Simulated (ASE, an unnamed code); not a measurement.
# How settings change the result for coherent Mg-rich inclusion in Li2O (96 atoms), part 2 of 3

One fixed geometry of coherent Mg-rich inclusion in Li2O (96 atoms) is solved on a ladder of settings. A setting counts as converged where the r.m.s. difference of forces stays under 1 % of the r.m.s. force.

unnamed code; Kohn-Sham DFT, PBE, PAW (set soft_2), plane waves.

So far. Step 3 (Support functions low): Forces differ from the reference by 0.22 meV/Å r.m.s., 0.036 % of their size, well within a tolerance of 1 %; the energy by -2.6 meV/atom and the pressure by -0.029 GPa. It took 2 min and 14 cycles; the reference's time can't be set against it, since the two runs asked for unlike analyses.

## (4) Cutoff 200 eV

A lower cutoff means fewer plane waves; the question is what that does to the forces. It goes from 420 to 200 eV.

This step: Kohn-Sham DFT, PBE, PAW (set soft_2), plane waves (unnamed code).

Input file input.yaml:

```yaml
crystal:
  lattice:
    - [9.22, 0.0, 0.0]
    - [0.0, 9.22, 0.0]
    - [0.0, 0.0, 9.22]
  atoms:
    [... the 96 atom lines of step 2 ...]
kpoints:
  mp_grid: { grid: [2, 2, 2] }
hamiltonian:
  xc: pbe
scf:
  occupations: { method: fermi_dirac, width: 0.025 }
output:
  forces: true
  stress: true
  populations: true
  dos:
    method: { smearing: { sigma: 0.08 } }
    de: 0.1
    projected:
      site_lists:
        Li: [Li]
        Mg: [Mg]
        O: [O]
        inclusion: [2, 22, 31, 41, 52, 68, 83, 85]
  eigenvalues: true
basis:
  ecutwfc: "200 eV"
```

On the command line:

```console
$ dft run input.yaml --threads 4 --pin off --max-ram 8192MiB --backend cpu --events-out ev --progress --plain --runs-dir out
```

Numbers of over 12 decimals in the logs are rounded to 6 here.

Output:

```text
Warning: basis.ecutwfc = 200 eV is below the records' recommended 420 eV, and the density's cutoff is lower with it unless basis.ecutrho_ratio is high enough to keep the records' density cutoff: compare with a run at a higher cutoff
[...]
Crystal: 96 atoms, lattice volume = 783.777 Å³
Basis set: ecut = 200 eV, 5041 PW (Γ), exchange–correlation on 90×90×90 points (8 copies of the dense FFT grid, shifted against one another)
Bands: 316, of which v1, the nominal top of the filled ones, is band 220 counted from 1 (219 counted from 0)
Symmetry: 1 space group operations
[...]
k-points: 8
[...]
SCF iter   1: F=—  HF=-44872.507980 eV  |F-HF|=—  |Δ(HF+E_count)|=         —  Δρ=1.30e-1  dr2=6.24e1  ethr=1.77e-3  ⟨swp⟩=5.2  Hψ=10034  notcnv=0  defer=502
[...]
SCF iter  14: F=-44853.320562 eV  HF=-44853.320562 eV  |F-HF|=3.99e-8  |Δ(HF+E_count)|=   6.65e-8  Δρ=1.08e-6  dr2=5.02e-8  ethr=2.27e-11  ⟨swp⟩=14.6  Hψ=16477  notcnv=0
SCF 1 converged in 14 iterations: F = -44853.320562 eV  dr2 = 5.02e-8
[...]
SCF converged after 14 iterations
Free energy (F): -44853.320562 eV
[...]
Internal energy: -44853.277845 eV  (E = F + TS)
E sigma→0 (E₀):  -44853.299203 eV
Entropy (-TS):   -0.042717 eV (-0.445 meV/atom)
Fermi energy:    9.073102 eV
[...]
--- Forces (eV/Å), atoms counted from 1 ---
  atom   1  O     -0.31892431    -0.13091506     0.05396801
  atom   2  Li     0.19063787    -0.11148498     0.28558155
  atom   3  Mg    -1.43216220    -1.37788920    -2.27153607
  atom   4  O     -0.33506595     0.22416824    -0.25992147
  atom   5  Li    -0.95645808     0.22399336     0.33205086
  atom   6  Li    -0.24370529    -0.19406120    -0.11582637
  atom   7  O      0.20795812    -0.02936589     0.02639961
  atom   8  Li     0.21778876    -1.08736306     0.13397281
  atom   9  Li    -0.23788400    -0.38024537    -0.01791083
  atom  10  O     -0.04117939     0.40450560    -0.33355018
  atom  11  Li     0.34906543    -0.08255009    -0.32002994
  atom  12  Li    -0.27038381    -0.47823244    -0.12596358
  atom  13  O      0.12178451     0.60520144    -0.09671345
  atom  14  Li    -0.40543495    -0.20158091     0.06372837
[...]
atom  95  Li     0.14478495    -0.05905843     0.04781299
  atom  96  Li    -0.21603457    -0.15188803     0.53700058
  max |Σ_I F_I| component: 7.69e-5 eV/Å
--- Stress (GPa, compression-positive) ---
        6.503531      -0.079898       0.012146
       -0.079898       6.242995      -0.073602
        0.012145      -0.073603       6.244959
  P = ⅓ Tr σ = 6.3305 GPa (63.305 kbar)
--- Band table (eV; the first three rows and the last of 8) ---
[...]
--- Löwdin populations: 96 sites ---
  site symbol       q [e]
     0      O      7.3480
     1     Li      2.2661
     2     Mg      8.5624
[...]
95     Li      2.3150
  spilling = 0.017497 (of n_electrons = 440.000000)
```

Run time: 32 s. Hardware: 4 threads of Arm Neoverse V2, shared host; peak memory 2.3 GiB; 2.1 min of CPU time.

The program notes that the cutoff lies under the one recommended for these potentials.

Forces differ from the reference by 77 meV/Å r.m.s., 13 % of their size, far over a tolerance of 1 %; the energy by +2351 meV/atom and the pressure by -7.0 GPa. The setting is coarser than the default on purpose.

## (5) Functional BLYP

BLYP pairs Becke exchange with LYP correlation, a common choice for molecules and liquids; it tends to underbind solids.

This step: Kohn-Sham DFT, BLYP, PAW (set soft_2), plane waves (unnamed code).

Edit input.yaml of step 4 so:

```diff
@@ -10,3 +10,3 @@
 hamiltonian:
-  xc: pbe
+  xc: blyp
 scf:
@@ -18,3 +18,3 @@
   dos:
-    method: { smearing: { sigma: 0.08 } }
+    method: { smearing: { sigma: 0.15 } }
     de: 0.1
@@ -27,3 +27 @@
   eigenvalues: true
-basis:
-  ecutwfc: "200 eV"
```

Output:

```text
[...]
Crystal: 96 atoms, lattice volume = 783.777 Å³
Basis set: ecut = 420 eV, 15419 PW (Γ), exchange–correlation on 128×128×128 points (8 copies of the dense FFT grid, shifted against one another)
Bands: 316, of which v1, the nominal top of the filled ones, is band 220 counted from 1 (219 counted from 0)
Symmetry: 1 space group operations
[...]
k-points: 8
[...]
SCF iter   1: F=—  HF=-45195.601938 eV  |F-HF|=—  |Δ(HF+E_count)|=         —  Δρ=1.66e-2  dr2=2.62e0  ethr=1.77e-3  ⟨swp⟩=5.9  Hψ=11642  notcnv=0  defer=478
[...]
SCF iter  14: F=—  HF=-45195.005442 eV  |F-HF|=—  |Δ(HF+E_count)|=   1.11e-7  Δρ=5.96e-6  dr2=3.58e-7  ethr=1.46e-10  ⟨swp⟩=2.0  Hψ=2914  notcnv=0  defer=671
SCF iter  15: F=-45195.005442 eV  HF=-45195.005442 eV  |F-HF|=3.13e-8  |Δ(HF+E_count)|=   8.52e-8  Δρ=1.53e-6  dr2=4.61e-8  ethr=2.27e-11  ⟨swp⟩=14.0  Hψ=16436  notcnv=0
SCF 1 converged in 15 iterations: F = -45195.005442 eV  dr2 = 4.61e-8
[...]
SCF converged after 15 iterations
Free energy (F): -45195.005442 eV
[...]
Internal energy: -45194.967548 eV  (E = F + TS)
E sigma→0 (E₀):  -45194.986495 eV
Entropy (-TS):   -0.037894 eV (-0.395 meV/atom)
Fermi energy:    9.688701 eV
[...]
Σ components = -45195.005442   (vs F -45195.005442, Δ=0.00e0)
--- Forces (eV/Å), atoms counted from 1 ---
  atom   1  O     -0.30163820    -0.09382546     0.08430483
  atom   2  Li     0.18423185    -0.10518862     0.23063208
  atom   3  Mg    -1.17569168    -1.07467602    -1.86304990
  atom   4  O     -0.35169560     0.15025058    -0.23956438
[...]
atom  96  Li    -0.27214398    -0.21919000     0.51658736
  max |Σ_I F_I| component: 5.31e-5 eV/Å
--- Stress (GPa, compression-positive) ---
       14.477906      -0.011405      -0.026025
       -0.011407      14.289230      -0.042513
       -0.026021      -0.042509      14.245220
  P = ⅓ Tr σ = 14.3375 GPa (143.375 kbar)
--- Band table (eV; the first three rows and the last of 8) ---
[...]
--- Löwdin populations: 96 sites ---
  site symbol       q [e]
     0      O      7.3033
     1     Li      2.2751
     2     Mg      8.5805
[...]
95     Li      2.3242
  spilling = 0.019287 (of n_electrons = 440.000000)
```

The job ended after 83 s (4 threads; peak memory 5.3 GiB).

Forces differ from the reference by 51 meV/Å r.m.s., 8.5 % of their size; the pressure by +0.99 GPa.

## (6) K-mesh 3×3×3

Large cells are often run on few k-points; this run checks whether the reference had enough.

This step: Kohn-Sham DFT, PBE, PAW (set soft_2), plane waves (unnamed code).

Edit input.yaml of step 5 so:

```diff
@@ -8,5 +8,5 @@
 kpoints:
-  mp_grid: { grid: [2, 2, 2] }
+  mp_grid: { grid: [3, 3, 3] }
 hamiltonian:
-  xc: blyp
+  xc: pbe
 scf:
@@ -18,3 +18,3 @@
   dos:
-    method: { smearing: { sigma: 0.15 } }
+    method: { smearing: { sigma: 0.1 } }
     de: 0.1
```

Output:

```text
[...]
Crystal: 96 atoms, lattice volume = 783.777 Å³
Basis set: ecut = 420 eV, 15419 PW (Γ), exchange–correlation on 128×128×128 points (8 copies of the dense FFT grid, shifted against one another)
Bands: 316, of which v1, the nominal top of the filled ones, is band 220 counted from 1 (219 counted from 0)
Symmetry: 1 space group operations
[...]
k-points: 14 of 27 (time reversal used)
[...]
SCF iter   1: F=—  HF=-45079.365943 eV  |F-HF|=—  |Δ(HF+E_count)|=         —  Δρ=8.63e-3  dr2=1.24e0  ethr=1.77e-3  ⟨swp⟩=5.5  Hψ=18534  notcnv=0  defer=945
[...]
SCF iter  12: F=—  HF=-45079.051981 eV  |F-HF|=—  |Δ(HF+E_count)|=   1.84e-7  Δρ=2.19e-6  dr2=1.62e-7  ethr=1.73e-10  ⟨swp⟩=2.4  Hψ=5365  notcnv=0  defer=1194
SCF iter  13: F=-45079.051981 eV  HF=-45079.051981 eV  |F-HF|=2.68e-8  |Δ(HF+E_count)|=   3.08e-8  Δρ=1.13e-6  dr2=3.48e-8  ethr=2.27e-11  ⟨swp⟩=15.9  Hψ=29040  notcnv=0
SCF 1 converged in 13 iterations: F = -45079.051981 eV  dr2 = 3.48e-8
[...]
SCF converged after 13 iterations
Free energy (F): -45079.051981 eV
[...]
Internal energy: -45079.016015 eV  (E = F + TS)
E sigma→0 (E₀):  -45079.033998 eV
Entropy (-TS):   -0.035966 eV (-0.375 meV/atom)
Fermi energy:    9.060251 eV
[...]
Σ components = -45079.051981   (vs F -45079.051981, Δ=0.00e0)
--- Forces (eV/Å), atoms counted from 1 ---
  atom   1  O     -0.29354052    -0.09691988     0.07075783
  atom   2  Li     0.20059928    -0.08355917     0.25819986
  atom   3  Mg    -1.43911859    -1.28205916    -2.11165818
  atom   4  O     -0.31345118     0.18962083    -0.20592138
[...]
atom  96  Li    -0.20265704    -0.15393567     0.50773626
  max |Σ_I F_I| component: 8.29e-6 eV/Å
--- Stress (GPa, compression-positive) ---
       13.276414      -0.032134      -0.015443
       -0.032134      13.096796      -0.051040
       -0.015443      -0.051041      13.060483
  P = ⅓ Tr σ = 13.1446 GPa (131.446 kbar)
--- Band table (eV; the first three rows and the last of 14) ---
[...]
--- Löwdin populations: 96 sites ---
  site symbol       q [e]
     0      O      7.2855
     1     Li      2.2834
     2     Mg      8.5775
[...]
95     Li      2.3255
  spilling = 0.020215 (of n_electrons = 440.000000)
```

The job ended after 4.4 min (4 threads; peak memory 5.8 GiB).

Forces differ from the reference by 50 meV/Å r.m.s., 8.3 % of their size, far over a tolerance of 1 %; the energy by -0.69 meV/atom and the pressure by -0.20 GPa. It took 4.4 min and 13 cycles; the reference's time can't be set against it, since the two runs asked for unlike analyses. This is the tighter run, so the reference isn't converged in this setting (nor is this run shown to be).

## (7) Γ point alone

Dropping to Γ tests how far the cell itself samples the zone.

Edit input.yaml of step 6 so:

```diff
@@ -8,3 +8,3 @@
 kpoints:
-  mp_grid: { grid: [3, 3, 3] }
+  mp_grid: { grid: [1, 1, 1] }
 hamiltonian:
@@ -18,3 +18,3 @@
   dos:
-    method: { smearing: { sigma: 0.1 } }
+    method: { smearing: { sigma: 0.15 } }
     de: 0.1
```

Output:

```text
[...]
Crystal: 96 atoms, lattice volume = 783.777 Å³
Basis set: ecut = 420 eV, 15419 PW (Γ), exchange–correlation on 128×128×128 points (8 copies of the dense FFT grid, shifted against one another)
Bands: 316, of which v1, the nominal top of the filled ones, is band 220 counted from 1 (219 counted from 0)
Symmetry: 1 space group operations
[...]
k-points: 1
[...]
SCF iter   1: F=—  HF=-45081.994509 eV  |F-HF|=—  |Δ(HF+E_count)|=         —  Δρ=1.07e-2  dr2=1.97e0  ethr=1.77e-3  ⟨swp⟩=6.0  Hψ=1368  notcnv=0  defer=59
[...]
SCF iter  10: F=-45081.519526 eV  HF=-45081.519526 eV  |F-HF|=3.58e-9  |Δ(HF+E_count)|=   6.18e-9  Δρ=7.83e-7  dr2=9.09e-9  ethr=2.27e-11  ⟨swp⟩=17.0  Hψ=2005  notcnv=0
SCF 1 converged in 10 iterations: F = -45081.519526 eV  dr2 = 9.09e-9
[...]
SCF converged after 10 iterations
Free energy (F): -45081.519526 eV
[...]
Internal energy: -45081.518771 eV  (E = F + TS)
E sigma→0 (E₀):  -45081.519149 eV
Entropy (-TS):   -0.000755 eV (-0.008 meV/atom)
Fermi energy:    8.646156 eV
[...]
--- Forces (eV/Å), atoms counted from 1 ---
  atom   1  O     -0.28978420    -0.09817625     0.07810198
  atom   2  Li     0.23450482    -0.04942615     0.29361126
  atom   3  Mg    -1.96492186    -1.71525779    -2.56556129
  atom   4  O     -0.30626321     0.28865127    -0.12072400
  atom   5  Li    -0.92067530     0.05084605     0.09623441
  atom   6  Li    -0.39959495    -0.12790685    -0.08467628
  atom   7  O      0.32747047    -0.04201821     0.15672735
  atom   8  Li    -0.02123683    -1.07733001    -0.06597469
  atom   9  Li    -0.18640159    -0.50001609     0.02141121
  atom  10  O      0.06991497     0.48770454    -0.26757086
  atom  11  Li     0.14693858    -0.24667986    -0.35477633
  atom  12  Li    -0.21099947    -0.38366988    -0.29664535
  atom  13  O      0.08830255     0.50719244    -0.06715155
  atom  14  Li    -0.32407151    -0.15013203     0.21475320
[...]
atom  95  Li     0.10571054    -0.04417074     0.16610676
  atom  96  Li     0.00957176     0.04194691     0.56100555
  max |Σ_I F_I| component: 2.20e-5 eV/Å
--- Stress (GPa, compression-positive) ---
       12.290993      -0.051531      -0.002071
       -0.051530      12.057862      -0.059134
       -0.002071      -0.059135      12.050745
  P = ⅓ Tr σ = 12.1332 GPa (121.332 kbar)
--- Band table (eV) ---
[...]
--- Löwdin populations: 96 sites ---
  site symbol       q [e]
     0      O      7.2825
     1     Li      2.2706
     2     Mg      8.5323
[...]
95     Li      2.2958
  spilling = 0.024513 (of n_electrons = 440.000000)
```

Run time: 8.5 s. Hardware: 4 threads; peak memory 1.1 GiB.

Forces differ from the reference by 266 meV/Å r.m.s., 44 % of their size, far over a tolerance of 1 %; the energy by -26 meV/atom and the pressure by -1.2 GPa. The setting is coarser than the default on purpose.

## (8) Accuracy high

The program's preset is set to high. The cutoff stays at 420 eV, so this doesn't test the plane-wave basis.

input.yaml, the sections that differ from step 7:

```yaml
kpoints:
  mp_grid: { grid: [2, 2, 2] }
output:
  forces: true
  stress: true
  populations: intrinsic
  dos:
    method: { smearing: { sigma: 0.08 } }
    de: 0.1
    projected:
      site_lists:
        Li: [Li]
        Mg: [Mg]
        O: [O]
        inclusion: [2, 22, 31, 41, 52, 68, 83, 85]
  eigenvalues: true
accuracy: high
# crystal, hamiltonian, scf: as in step 7
```

Output:

```text
[...]
Crystal: 96 atoms, lattice volume = 783.777 Å³
Basis set: ecut = 420 eV, 15419 PW (Γ), exchange–correlation on 144×144×144 points (8 copies of the dense FFT grid, shifted against one another)
Bands: 316, of which v1, the nominal top of the filled ones, is band 220 counted from 1 (219 counted from 0)
Symmetry: 1 space group operations
[...]
k-points: 8
[...]
SCF iter   1: F=—  HF=-45079.401527 eV  |F-HF|=—  |Δ(HF+E_count)|=         —  Δρ=9.30e-3  dr2=1.71e0  ethr=1.77e-3  ⟨swp⟩=5.9  Hψ=11098  notcnv=0  defer=483
[...]
SCF iter  18: F=—  HF=-45078.985523 eV  |F-HF|=—  |Δ(HF+E_count)|=   1.30e-9  Δρ=2.33e-7  dr2=1.31e-9  ethr=1.64e-12  ⟨swp⟩=2.0  Hψ=2914  notcnv=0
SCF iter  19: F=-45078.985523 eV  HF=-45078.985523 eV  |F-HF|=6.04e-10  |Δ(HF+E_count)|=  2.18e-10  Δρ=1.66e-7  dr2=7.34e-10  ethr=1.00e-12  ⟨swp⟩=4.0  Hψ=5662  notcnv=0
SCF 1 converged in 19 iterations: F = -45078.985523 eV  dr2 = 7.34e-10
[...]
SCF converged after 19 iterations
Free energy (F): -45078.985523 eV
[...]
Internal energy: -45078.940738 eV  (E = F + TS)
E sigma→0 (E₀):  -45078.963131 eV
Entropy (-TS):   -0.044785 eV (-0.467 meV/atom)
Fermi energy:    9.108777 eV
[...]
Σ components = -45078.985523   (vs F -45078.985523, Δ=0.00e0)
--- Forces (eV/Å), atoms counted from 1 ---
  atom   1  O     -0.29343828    -0.09772190     0.07487690
  atom   2  Li     0.18760561    -0.09515904     0.24199673
  atom   3  Mg    -1.30419674    -1.18045311    -2.00517084
  atom   4  O     -0.33201924     0.15983032    -0.23013132
[...]
atom  96  Li    -0.24883660    -0.19626264     0.51757912
  max |Σ_I F_I| component: 8.42e-7 eV/Å
--- Stress (GPa, compression-positive) ---
       13.487329      -0.027245      -0.018731
       -0.027245      13.296328      -0.047355
       -0.018732      -0.047356      13.253179
  P = ⅓ Tr σ = 13.3456 GPa (133.456 kbar)
--- Band table (eV; the first three rows and the last of 8) ---
[...]
--- intrinsic populations: 96 sites ---
  site symbol       q [e]
     0      O      7.4446
     1     Li      2.2937
     2     Mg      8.6242
[...]
95     Li      2.4386
  spilling = 0.000000 (of n_electrons = 440.000000)
```

It took 91 s on 4 threads; peak memory 5.3 GiB; 6 min of CPU time.

Forces differ from the reference by 0.021 meV/Å r.m.s., 0.0035 % of their size, well within a tolerance of 1 %.

(Part 2 of 3 ends here.)

[Logs are printed without paths, hosts, clocks, repeated set-up lines and the standing remarks that a program may print on its own settings, such as how far it seeks lower states.]

[Hosts, paths, dates, database ids (printed as entryN), source tags and the programs' standing remarks are cut or masked in the printed files.]
